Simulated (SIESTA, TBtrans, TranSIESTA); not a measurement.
# K chain with CO on top of one atom (relaxed at zero bias, lead layers held): electron transport, part 2 of 4

How does K chain with CO on top of one atom (relaxed at zero bias, lead layers held) carry current as the voltage rises? The current runs along the third cell vector; the first and last atoms are layers of the leads.

SIESTA 5.4.2, TranSIESTA 5.4.2 and TBtrans 5.4.2; LDA, numerical atomic orbitals (DZP), PseudoDojo norm-conserving files converted to PSML; Green functions with half-infinite leads (the session's first sound run).

So far. Step 2 (Relaxing the channel): The path lists 26 of the run's 27 geometries; the energy of the last one is missing from the table. From the first geometry to the last the energy changes by -0.274 eV. Step 3 (The electrode): SIESTA lists orbital radii in bohr. The longest on the lead's atoms, 9.87 bohr, is 5.22 Å, so two such orbitals overlap up to 10.45 Å; the nearest atoms of layers two apart are 12.30 Å apart.

### Step 4. Self-consistent junction, 0 V, case first run

This step: LDA, numerical atomic orbitals (DZP), PseudoDojo norm-conserving files converted to PSML; open system by non-equilibrium Green functions (TranSIESTA 5.4.2).

System of this step: K chain with CO on top of one atom as built, then relaxed. The cell holds 11 atoms: 9 K, 1 C and 1 O. Its edges and angles: a = 9.000 Å, b = 9.000 Å, c = 36.900 Å, α = 90.0°, β = 90.0°, γ = 90.0°. Regions: left electrode layer, 2 atoms (2 K); scattering region, 7 atoms (5 K, 1 C and 1 O); right electrode layer, 2 atoms (2 K). Vacuum lies along a and b. The structure's axis is c.

Now the junction itself. A periodic cycle gives a start, then the density is found from Green functions with open boundaries, summed on a complex contour that starts below the deepest valence shell.

Contents of DEV.fdf:

```
SystemLabel DEV
NumberOfAtoms 11
NumberOfSpecies 3
%block ChemicalSpeciesLabel
  1 19 K
  2 6 C
  3 8 O
%endblock ChemicalSpeciesLabel
LatticeConstant 1.0 Ang
%block LatticeVectors
  9.000000 0.000000 0.000000
  0.000000 9.000000 0.000000
  0.000000 0.000000 36.900000
%endblock LatticeVectors
AtomicCoordinatesFormat Ang
%block AtomicCoordinatesAndAtomicSpecies
  4.500000 4.500000 2.050000 1
  4.500000 4.500000 6.150000 1
  4.503175 4.500000 10.253972 1
  4.521273 4.500000 14.356831 1
  4.205860 4.499999 18.449998 1
  7.061639 4.500000 18.449997 2
  8.216830 4.500001 18.449999 3
  4.521274 4.500000 22.543153 1
  4.503175 4.500000 26.646026 1
  4.500000 4.500000 30.750000 1
  4.500000 4.500000 34.850000 1
%endblock AtomicCoordinatesAndAtomicSpecies
XC.Functional LDA
XC.Authors PW92
PAO.BasisSize DZP
PAO.EnergyShift 0.01 Ry
PAO.SplitNorm 0.15
Mesh.Cutoff 300 Ry
ElectronicTemperature 300 K
Spin non-polarized
MaxSCFIterations 200
SCF.MustConverge true
SCF.DM.Tolerance 0.002
SCF.H.Tolerance 0.03 eV
TS.SCF.DM.Tolerance 0.0001
TS.SCF.H.Tolerance 2.205e-04 Ry
SCF.Mixer.Method Pulay
SCF.Mixer.Weight 0.1
SCF.Mixer.History 10
WriteMullikenPop 1
%block kgrid.MonkhorstPack
  1 0 0 0.0
  0 1 0 0.0
  0 0 5 0.0
%endblock kgrid.MonkhorstPack
%block TS.Elecs
  Left
  Right
%endblock TS.Elecs
%block TS.Elec.Left
  HS ELEC.TSHS
  DM-init bulk
  chemical-potential Left
  semi-inf-direction -A3
  electrode-position 1
  bulk true
  Eta 0.0001 eV
  Out-of-core true
  tbt.Out-of-core false
%endblock TS.Elec.Left
%block TS.Elec.Right
  HS ELEC.TSHS
  DM-init bulk
  chemical-potential Right
  semi-inf-direction +A3
  electrode-position end -1
  bulk true
  Eta 0.0001 eV
  Out-of-core true
  tbt.Out-of-core false
%endblock TS.Elec.Right
%block TS.ChemPots
  Left
  Right
%endblock TS.ChemPots
%block TS.ChemPot.Left
  mu V/2
  contour.eq
    begin
      C-Left
      T-Left
    end
%endblock TS.ChemPot.Left
%block TS.Contour.C-Left
  part circle
  from -60.0 eV + V/2 to -10 kT + V/2
  points 40
  method g-legendre
%endblock TS.Contour.C-Left
%block TS.Contour.T-Left
  part tail
  from prev to inf
  points 10
  method g-fermi
%endblock TS.Contour.T-Left
%block TS.ChemPot.Right
  mu -V/2
  contour.eq
    begin
      C-Right
      T-Right
    end
%endblock TS.ChemPot.Right
%block TS.Contour.C-Right
  part circle
  from -60.0 eV - V/2 to -10 kT - V/2
  points 40
  method g-legendre
%endblock TS.Contour.C-Right
%block TS.Contour.T-Right
  part tail
  from prev to inf
  points 10
  method g-fermi
%endblock TS.Contour.T-Right
TS.Elecs.Neglect.Principal true
TS.Contours.Eq.Pole 2.5 eV
%block TS.Contours.nEq
  neq
%endblock TS.Contours.nEq
%block TS.Contour.nEq.neq
  part line
  from -|V|/2 - 5 kT to |V|/2 + 5 kT
  delta 0.02 eV
  method mid-rule
%endblock TS.Contour.nEq.neq
SaveElectrostaticPotential true
DM.UseSaveDM true
SolutionMethod transiesta
TS.Voltage 0 eV
TS.SCF.dQ.Converge false
TS.Contours.nEq.Eta 0.005 eV
```

Started as:

```bash
$ OMP_NUM_THREADS=1 mpirun -n 4 siesta DEV.fdf > main.scf0.out
```

The program printed:

```text
[set-up: chosen lines alone; mixer, timer, moment and ruler lines and repeats of a warning are left out throughout]
                           *  WELCOME TO SIESTA  *
reinit: Reading from file DEV.fdf
reinit: System Label: DEV
Semicore shell(s) with  8 electrons included in the valence for K
# WARNING: This information might be incomplete!
siesta: System type = bulk
initatomlists: Number of atoms, orbitals, and projectors:     11   107   183
redata: Spin configuration                          = none
redata: Mesh Cutoff                                 =   300.0000 Ry
redata: Max. number of SCF Iter                     =      200
Total number of electrons:    91.000000
siesta: k-grid: Number of k-points = 3
ts: Voltage                                         =    0.0000 Volts
ts: Electronic temperature                          =  300.000000 K
ts: Solution method                                 =    BTD
ts:           >> Electrodes <<
ts: >> Left
ts:   Semi-infinite direction for electrode         = negative wrt. E3
ts:   Chemical shift                                =    0.000000 eV
ts:   Electronic temperature                        =  300.000000 K
ts:   Bulk H, S in electrode region                 =    T
ts: >> Right
ts:   Semi-infinite direction for electrode         = positive wrt. E3
ts:   Chemical shift                                =    0.000000 eV
ts:   Electronic temperature                        =  300.000000 K
ts:   Bulk H, S in electrode region                 =    T
ts:            >> Residual contour <<
ts:    Number of poles                              =   16
ts:          >> Equilibrium contour <<
 Left principal cell is perfect!
 Right principal cell is perfect!
Attempting to read DM, EDM from TSDE file... Failed...
Attempting to read DM from file... Failed...
transiesta: Initialization run using siesta
InitMesh: MESH = 96 x 96 x 400 = 3686400
InitMesh: Mesh cutoff (required, used) =   300.000   314.456 Ry
[...]
iscf     Eharris(eV)        E_KS(eV)     FreeEng(eV)     dDmax    Ef(eV) dHmax(eV)
   scf:    1    -7920.307007    -7920.186071    -7920.218478  0.898496 -2.354487 15.597631
   scf:    2    -7902.396418    -7919.318163    -7919.346410  0.810091 -1.949461 16.610343
   scf:    3    -7926.419833    -7924.689554    -7924.715731  0.218905 -2.269098  4.146226
   scf:    4    -7925.076027    -7924.941367    -7924.968712  0.040545 -2.313285  1.929685
   scf:    5    -7925.083598    -7925.040134    -7925.069481  0.055653 -2.361058  1.157932
   scf:    6    -7925.144598    -7925.108929    -7925.136956  0.044215 -2.470837  0.324008
   scf:    7    -7925.106767    -7925.111233    -7925.139836  0.012136 -2.465307  0.346487
   scf:    8    -7925.114894    -7925.114268    -7925.142501  0.010288 -2.470855  0.037940
   scf:    9    -7925.109435    -7925.112711    -7925.141516  0.009249 -2.465263  0.251185
   scf:   10    -7925.114658    -7925.114124    -7925.142707  0.004742 -2.463529  0.037303
   scf:   11    -7925.114291    -7925.114277    -7925.142691  0.002517 -2.461863  0.056109
   scf:   12    -7925.114358    -7925.114322    -7925.142723  0.000479 -2.461511  0.038132
   scf:   13    -7925.113875    -7925.114162    -7925.142709  0.002668 -2.461703  0.051329
   scf:   14    -7925.114353    -7925.114274    -7925.142752  0.001324 -2.461512  0.005463
SCF Convergence by DM+H criterion
max |DM_out - DM_in|         :     0.0013237353
max |H_out - H_in|      (eV) :     0.0054634765
SCF cycle converged after 14 iterations
[...]
*  WELCOME TO TRANSIESTA  *
[...]
transiesta: Initializing bulk DM in electrodes.
[...]
transiesta: Charge distribution, target =     91.00000
Total charge                  [Q]  :     90.99457
Device                        [D]  :     54.70810
Left                          [E1] :    17.73490
Left                 / device [C1] :     0.27579
Right                         [E2] :    17.73490
Right                / device [C2] :     0.27579
Other                         [O]  :      0.26510
Excess charge                [dQ]  : -5.43251E-03
ts-q:         D        E1        C1        E2        C2         dQ
ts-q:    54.665    17.735     0.270    17.735     0.270 -0.607E-01
[...]
iscf     Eharris(eV)        E_KS(eV)     FreeEng(eV)     dDmax    Ef(eV) dHmax(eV)
ts-scf:    1    -9504.365763    -9504.611009    -9504.611009  0.023085 -2.461512  0.176887
ts-q:    54.724    17.735     0.278    17.735     0.278  0.153E-01
ts-scf:    2    -9505.079547    -9504.845302    -9504.845302  0.013185 -2.461512  0.211463
ts-q:    54.701    17.735     0.277    17.735     0.277 -0.101E-01
ts-scf:    3    -9504.719980    -9504.784373    -9504.784373  0.004595 -2.461512  0.056935
ts-q:    54.711    17.735     0.279    17.735     0.279  0.375E-02
ts-scf:    4    -9504.877596    -9504.830475    -9504.830475  0.002910 -2.461512  0.030123
ts-q:    54.709    17.735     0.279    17.735     0.279  0.256E-02
ts-scf:    5    -9504.835508    -9504.833062    -9504.833062  0.001827 -2.461512  0.008966
ts-q:    54.710    17.735     0.279    17.735     0.279  0.315E-02
ts-scf:    6    -9504.832209    -9504.832612    -9504.832612  0.000426 -2.461512  0.004822
ts-q:    54.711    17.735     0.279    17.735     0.279  0.312E-02
ts-scf:    7    -9504.830274    -9504.831444    -9504.831444  0.000330 -2.461512  0.004219
ts-q:    54.710    17.735     0.279    17.735     0.279  0.263E-02
ts-scf:    8    -9504.829467    -9504.830477    -9504.830477  0.000100 -2.461512  0.001894
SCF Convergence by DM+H criterion
max |DM_out - DM_in|         :     0.0000995878
max |H_out - H_in|      (eV) :     0.0018937672
     Q(TS) - Q(dev)          :     0.0026304301
SCF cycle converged after 8 iterations
[...]
siesta: E_KS(eV) =            -7925.0977
[...]
Max    0.034087    constrained
[...]
Max    0.031695    constrained
[...]
transiesta: Charge distribution, target =     91.00000
Total charge                  [Q]  :     91.00263
Device                        [D]  :     54.71010
Left                          [E1] :    17.73490
Left                 / device [C1] :     0.27882
Right                         [E2] :    17.73490
Right                / device [C2] :     0.27882
Other                         [O]  :      0.26510
Excess charge                [dQ]  :  2.63043E-03
[...]
siesta: Final energy (eV):
siesta:  Band Struct. =   -1781.524990
siesta:       Kinetic =    2906.110545
siesta:       Hartree =    4815.261708
siesta:         Edftu =       0.000000
siesta:       Eso     =       0.000000
siesta:    Ext. field =       0.000000
siesta:         Exch. =   -1495.156099
siesta:         Corr. =    -176.138822
siesta:     Bulk bias =       0.000000
siesta:   Exch.-corr. =   -1671.294921
siesta:  Ion-electron =  -12716.928951
siesta:       Ion-ion =   -1258.246054
siesta:       Ekinion =       0.000000
siesta: D3 dispersion =       0.000000
siesta:         Total =   -7925.097673
ts:         E-dN  =       0.000000
ts:     Band Stru =   -1055.039941
ts:       Kinetic =    1791.371701
ts:      Ion-elec =  -13181.922910
ts:         Total =   -9504.830477
siesta:         Fermi =      -2.461512
[...]
WARNING: BASIS_ENTHALPY and BASIS_HARRIS_ENTHALPY files are deprecated. They will be removed in future releases.
[...]
Mulliken Atomic Populations:
Atom #   charge [q] valence [e]  Species
     1    -0.000148    9.000148  K
     2    -0.006710    9.006710  K
     3     0.015416    8.984584  K
     4    -0.080804    9.080804  K
     5     0.136564    8.863436  K
     6    -0.258629    4.258629  C
     7     0.263935    5.736065  O
     8    -0.080807    9.080807  K
     9     0.015411    8.984589  K
    10    -0.006711    9.006711  K
    11    -0.000148    9.000148  K
--------------------
 Total    -0.002630
dhscf: Vacuum level (max, mean) =   -0.041988   -0.081385 eV
[...]
Job completed
Job completed
```

The job ended after 13 s (4 MPI ranks of Arm Neoverse V2, shared host; peak memory 1.2 GiB).

This step gave:

```
orbitals                         : 107
excess charge of the open region : 0.00263 e
```

The open region is not held to a fixed charge; it ends 0.0026 electron over neutrality, which is small.

### Step 5. T(E) at 0 V, case first run

This step: LDA, numerical atomic orbitals (DZP), PseudoDojo norm-conserving files converted to PSML; open system by non-equilibrium Green functions (TBtrans 5.4.2).

With the Hamiltonian fixed, the transmission follows on an energy grid along the real axis; no further self-consistency is needed.

Contents of TBT.fdf:

```
TS.Voltage 0 eV
%block TBT.k
  1 0 0 0.0
  0 1 0 0.0
  0 0 1 0.0
%endblock TBT.k
%block TBT.Contour.line
  from -2.0125 eV to 2.0125 eV
  delta 0.025 eV
  method mid-rule
%endblock TBT.Contour.line
TBT.T.Bulk true
TBT.DOS.Gf true
TBT.T.Eig 3
TBT.Elecs.Eta 0.0001 eV
TBT.DOS.A true
TBT.Current.Orb true
%include DEV.fdf
```

Started as:

```bash
$ OMP_NUM_THREADS=1 mpirun -n 4 tbtrans TBT.fdf > main.tbt0.out
```

The program printed:

```text
[set-up: chosen lines alone; mixer, timer, moment and ruler lines and repeats of a warning are left out throughout]
                           *  WELCOME TO TBtrans  *
reinit: Reading from file TBT.fdf
reinit: System Label: DEV
tbt: Number of transport k-points = 1
tbt: Electronic temperature (reference)             =  300.0000 K
tbt: No applied bias
tbt:           >> Electrodes <<
tbt: >> Left
tbt:   Chemical shift                               =    0.000000 eV
tbt:   Electronic temperature                       =  300.000000 K
tbt:   Electrode self-energy imaginary Eta          =  0.1000E-03 eV
tbt: >> Right
tbt:   Chemical shift                               =    0.000000 eV
tbt:   Electronic temperature                       =  300.000000 K
tbt:   Electrode self-energy imaginary Eta          =  0.1000E-03 eV
ts:              >> TBtrans contour <<
 Left principal cell is perfect!
 Right principal cell is perfect!
Region (7): [A]-device
  [ 3 -- 9 ]
  [ 1 -- 2 ]
  [ 3 -- 4 ]
  [ 10 -- 11 ]
  [ 8 -- 9 ]
Region (3): [TRI] device region
tbt: [memory] sum of electrode and sparse: 284.738 kB
tbt: Estimated file size of DEV.TBT.nc: 2.834 MB
[...]
Currents (ensure entire Fermi function window):
Left -> Right, V [V] / I [A]:  0.00000     V /  0.00000     A
Left -> Right, V [V] / P [W]:  0.00000     V /  0.00000     W
```

The job ended after 0.67 s (4 MPI ranks; peak memory 0.18 GiB).

This step gave:

```
transmission at the Fermi level : 0.3560
open channels of the lead       : 0.9996
conductance                     : 0.3508 G₀
thermopower                     : 18.16 μV/K
```

One spin; set to 0 where a lead has no channel. The transmission by energy, zero at the Fermi level:

| energy (eV) | transmission |
| --- | --- |
| -2.000 | 0 |
| -1.900 | 0 |
| -1.800 | 0 |
| -1.700 | 0 |
| -1.600 | 0 |
| -1.500 | 0 |
| -1.400 | 0 |
| -1.300 | 0 |
| -1.200 | 0 |
| -1.100 | 0 |
| -1.000 | 0 |
| -0.900 | 0 |
| -0.800 | 0 |
| -0.700 | 0 |
| -0.600 | 0.0798 |
| -0.500 | 0.170 |
| -0.400 | 0.268 |
| -0.300 | 0.365 |
| -0.200 | 0.424 |
| -0.150 | 0.430 |
| -0.100 | 0.421 |
| 0.000 | 0.356 |
| 0.100 | 0.248 |
| 0.200 | 0.125 |
| 0.300 | 0.0270 |
| 0.400 | 0.00397 |
| 0.500 | 0.0925 |
| 0.600 | 0.269 |
| 0.700 | 0.458 |
| 0.800 | 0.605 |
| 0.900 | 0.701 |
| 1.000 | 0.759 |
| 1.100 | 0.792 |
| 1.200 | 0.807 |
| 1.275 | 0.811 |
| 1.300 | 0.811 |
| 1.400 | 0.804 |
| 1.500 | 0.780 |
| 1.600 | 0.707 |
| 1.675 | 0.915 |
| 1.700 | 0.386 |
| 1.800 | 0.558 |
| 1.900 | 1.06 |
| 2.000 | 1.68 |

Mulliken DOS an atom, one spin over height of the atomic layer and energy from the Fermi level.

log10 of the mean of each cell in states/eV; the least values stand at a floor. Values, 12 rows by 5 columns:
```
 0.3  0.3 -0.4  0.3  0.3
-0.1 -0.2 -0.7 -0.2 -0.1
-0.6 -0.6 -0.8 -0.6 -0.6
-0.7 -0.5 -0.6 -0.5 -0.7
-0.6 -0.5 -0.4 -0.5 -0.6
-0.4 -0.5 -0.4 -0.5 -0.4
-0.7 -0.1 -0.6 -0.1 -0.7
 0.0  0.0 -0.8  0.0  0.0
-3.9 -4.3 -5.1 -4.3 -3.9
-4.6 -5.4 -5.4 -5.4 -4.6
-4.6 -5.4 -5.4 -5.4 -4.6
-4.7 -5.4 -5.4 -5.4 -4.7
```
Columns: height of the atomic layer (Å) from 10.3 to 26.6; rows upwards: energy from the Fermi level (eV) from -2 to 2.

One spin. Open channels of the lead against energy, zero at the Fermi level:

| energy (eV) | open channels of the lead |
| --- | --- |
| -0.800 | 9.7e-9 |
| -0.600 | 0.999 |
| -0.400 | 0.999 |
| -0.200 | 0.999 |
| 0.000 | 1.000 |
| 0.200 | 1.000 |
| 0.400 | 1.000 |
| 0.600 | 1.000 |
| 0.800 | 1.000 |
| 1.000 | 1.000 |
| 1.200 | 1.000 |
| 1.400 | 1.000 |
| 1.600 | 1.000 |
| 1.800 | 2.00 |
| 2.000 | 2.00 |

The density of states, device has structure finer than the step of the table below, so its rows give means over 0.1 eV, whole bins alone (the curve runs from -2 to 2 eV). Peaks (eV: height): -0.57: 5.52, 1.68: 15.6.

One spin; device region. Table of density of states, device by energy, zero at the Fermi level; means over each step:

| energy (eV) | density of states, device (states/eV) |
| --- | --- |
| -0.8 | 2.1e-4 |
| -0.7 | 0.318 |
| -0.6 | 5.01 |
| -0.5 | 4.85 |
| -0.4 | 3.83 |
| -0.3 | 3.07 |
| -0.2 | 2.63 |
| -0.1 | 2.47 |
| 0.0 | 2.47 |
| 0.1 | 2.57 |
| 0.2 | 2.66 |
| 0.3 | 2.68 |
| 0.4 | 2.61 |
| 0.5 | 2.42 |
| 0.6 | 2.18 |
| 0.7 | 1.97 |
| 0.8 | 1.81 |
| 0.9 | 1.70 |
| 1.0 | 1.62 |
| 1.1 | 1.56 |
| 1.2 | 1.51 |
| 1.3 | 1.47 |
| 1.4 | 1.44 |
| 1.5 | 1.47 |
| 1.6 | 4.38 |
| 1.7 | 11.7 |
| 1.8 | 9.07 |
| 1.9 | 7.53 |

The eigenchannel transmission by energy, zero at the Fermi level:

| energy (eV) | channel 1 | channel 2 | channel 3 |
| --- | --- | --- | --- |
| -0.700 | 6.5e-10 | 2.1e-11 | 0 |
| -0.600 | 0.0798 | 3.3e-11 | 0 |
| -0.500 | 0.170 | 3.2e-11 | 0 |
| -0.400 | 0.268 | 3.1e-11 | 0 |
| -0.300 | 0.365 | 3.1e-11 | 0 |
| -0.200 | 0.424 | 3.1e-11 | 0 |
| -0.100 | 0.421 | 3.1e-11 | 0 |
| 0.000 | 0.356 | 3.1e-11 | 0 |
| 0.100 | 0.248 | 3.2e-11 | 0 |
| 0.200 | 0.125 | 3.5e-11 | 0 |
| 0.300 | 0.0270 | 4.7e-11 | 0 |
| 0.400 | 0.00397 | 5.5e-14 | 0 |
| 0.500 | 0.0925 | 1.6e-11 | 0 |
| 0.600 | 0.269 | 1.9e-11 | 0 |
| 0.700 | 0.458 | 2.0e-11 | 0 |
| 0.800 | 0.605 | 2.0e-11 | 0 |
| 0.900 | 0.701 | 2.0e-11 | 0 |
| 1.000 | 0.759 | 2.0e-11 | 0 |
| 1.100 | 0.792 | 1.9e-11 | 0 |
| 1.200 | 0.807 | 1.9e-11 | 1.5e-14 |
| 1.300 | 0.811 | 1.8e-11 | 1.2e-13 |
| 1.400 | 0.804 | 1.8e-11 | 1.4e-12 |
| 1.500 | 0.780 | 3.5e-11 | 1.8e-11 |
| 1.600 | 0.707 | 1.9e-8 | 6.9e-9 |
| 1.700 | 0.267 | 0.119 | 1.7e-6 |
| 1.800 | 0.318 | 0.240 | 2.8e-7 |
| 1.900 | 0.558 | 0.505 | 2.5e-7 |
| 2.000 | 0.931 | 0.747 | 2.7e-6 |

The conductance is 0.351 G0. At the Fermi level one eigenchannel carries it, with T = 0.36. By hand: With G0 = 2e²/h = 77.48 µS, G = 0.351 × 77.48 µS = 27.2 µS, a resistance of 36.8 kΩ. Mott's formula S = −(π²k²T/3e) d ln T/dE has the factor 7.33 µV/K × eV at 300 K; T(−0.05 eV) = 0.3952 and T(+0.05 eV) = 0.3056 give a slope of -2.57 per eV and S ≈ 18.8 µV/K, against 18.2 from the full integral. The shot noise follows from the channels: F = ΣT(1 − T)/ΣT = 0.229 / 0.356 = 0.64.

(Part 2 of 4 ends here.)

[Logs are printed without paths, hosts, clocks, repeated set-up lines and the standing remarks that a program may print on its own settings, such as how far it seeks lower states.]

[Hosts, paths, dates, database ids (printed as entryN), source tags and the programs' standing remarks are cut or masked in the printed files.]

[The hand estimate by Mott's formula is printed only where it lies within 25 % of the full integral.]
